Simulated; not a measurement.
Entries from a set of simulations; values are calculated unless marked as measured.

```json
{"subject": "Gap series from Hf(0001) / 4.75 Å vacuum / Hf(0001)", "lattice_ang": [[3.1967, 0.0, 0.0], [-1.5984, 2.7684, 0.0], [0.0, 0.0, 64.2702]], "atoms": [["Hf", 0.3333, 0.6667, 0.1089], ["Hf", 0.6667, 0.3333, 0.1483], ["Hf", 0.3333, 0.6667, 0.1876], ["Hf", 0.6667, 0.3333, 0.227], ["Hf", 0.3333, 0.6667, 0.2663], ["Hf", 0.6667, 0.3333, 0.3057], ["Hf", 0.3333, 0.6667, 0.345], ["Hf", 0.6667, 0.3333, 0.3844], ["Hf", 0.3333, 0.6667, 0.4237], ["Hf", 0.6667, 0.3333, 0.463], ["Hf", 0.6667, 0.3333, 0.537], ["Hf", 0.3333, 0.6667, 0.5763], ["Hf", 0.6667, 0.3333, 0.6156], ["Hf", 0.3333, 0.6667, 0.655], ["Hf", 0.6667, 0.3333, 0.6943], ["Hf", 0.3333, 0.6667, 0.7337], ["Hf", 0.6667, 0.3333, 0.773], ["Hf", 0.3333, 0.6667, 0.8124], ["Hf", 0.6667, 0.3333, 0.8517], ["Hf", 0.3333, 0.6667, 0.8911]], "method": "plane-wave DFT, PBEsol, PAW files; density and current solved under bias between two reservoirs (Landauer), atoms on ideal sites; PAW set soft_1", "program": "unnamed code", "settings_of_one_run": "cutoff 420 eV, 7×7×1 k-mesh, Fermi-Dirac occupations, smearing width 0.1 eV, left face Hf(0001), right face Hf(0001), gap 4.75 A, plane to plane, PAW set soft 1", "cost": "3 runs, 32 min in all on 4 threads of Arm Neoverse V2, shared host (the runs of this entry)", "notes": "The program’s warnings: bands unlocked at the loops exit and xc potential rough in thin density. That is far under a work function; overlap of the surface potentials can’t be assumed to explain it, and resonant states of the two faces may carry the current. Spin-orbit coupling is left out, which matters for Hf.", "results": {"i_v_at_0p6_v_gap_3p25_a": "0.09561 G0 per cell", "i_v_at_0p6_v_gap_4p75_a": "0.06332 G0 per cell", "i_v_at_0p6_v_gap_6p5_a": "0.01834 G0 per cell", "decay_constant_beta_over_all_gaps": "0.514 Å⁻¹", "decay_constant_beta_between_the_two_widest_gaps": "0.708 Å⁻¹", "apparent_barrier_2beta_2_8m_from_the_widest_gaps": "0.477 eV"}}
```

[Logs are printed without paths, hosts, clocks, repeated set-up lines and the standing remarks that a program may print on its own settings, such as how far it seeks lower states.]

[Hosts, paths, dates, database ids (printed as entryN), source tags and the programs' standing remarks are cut or masked in the printed files.]
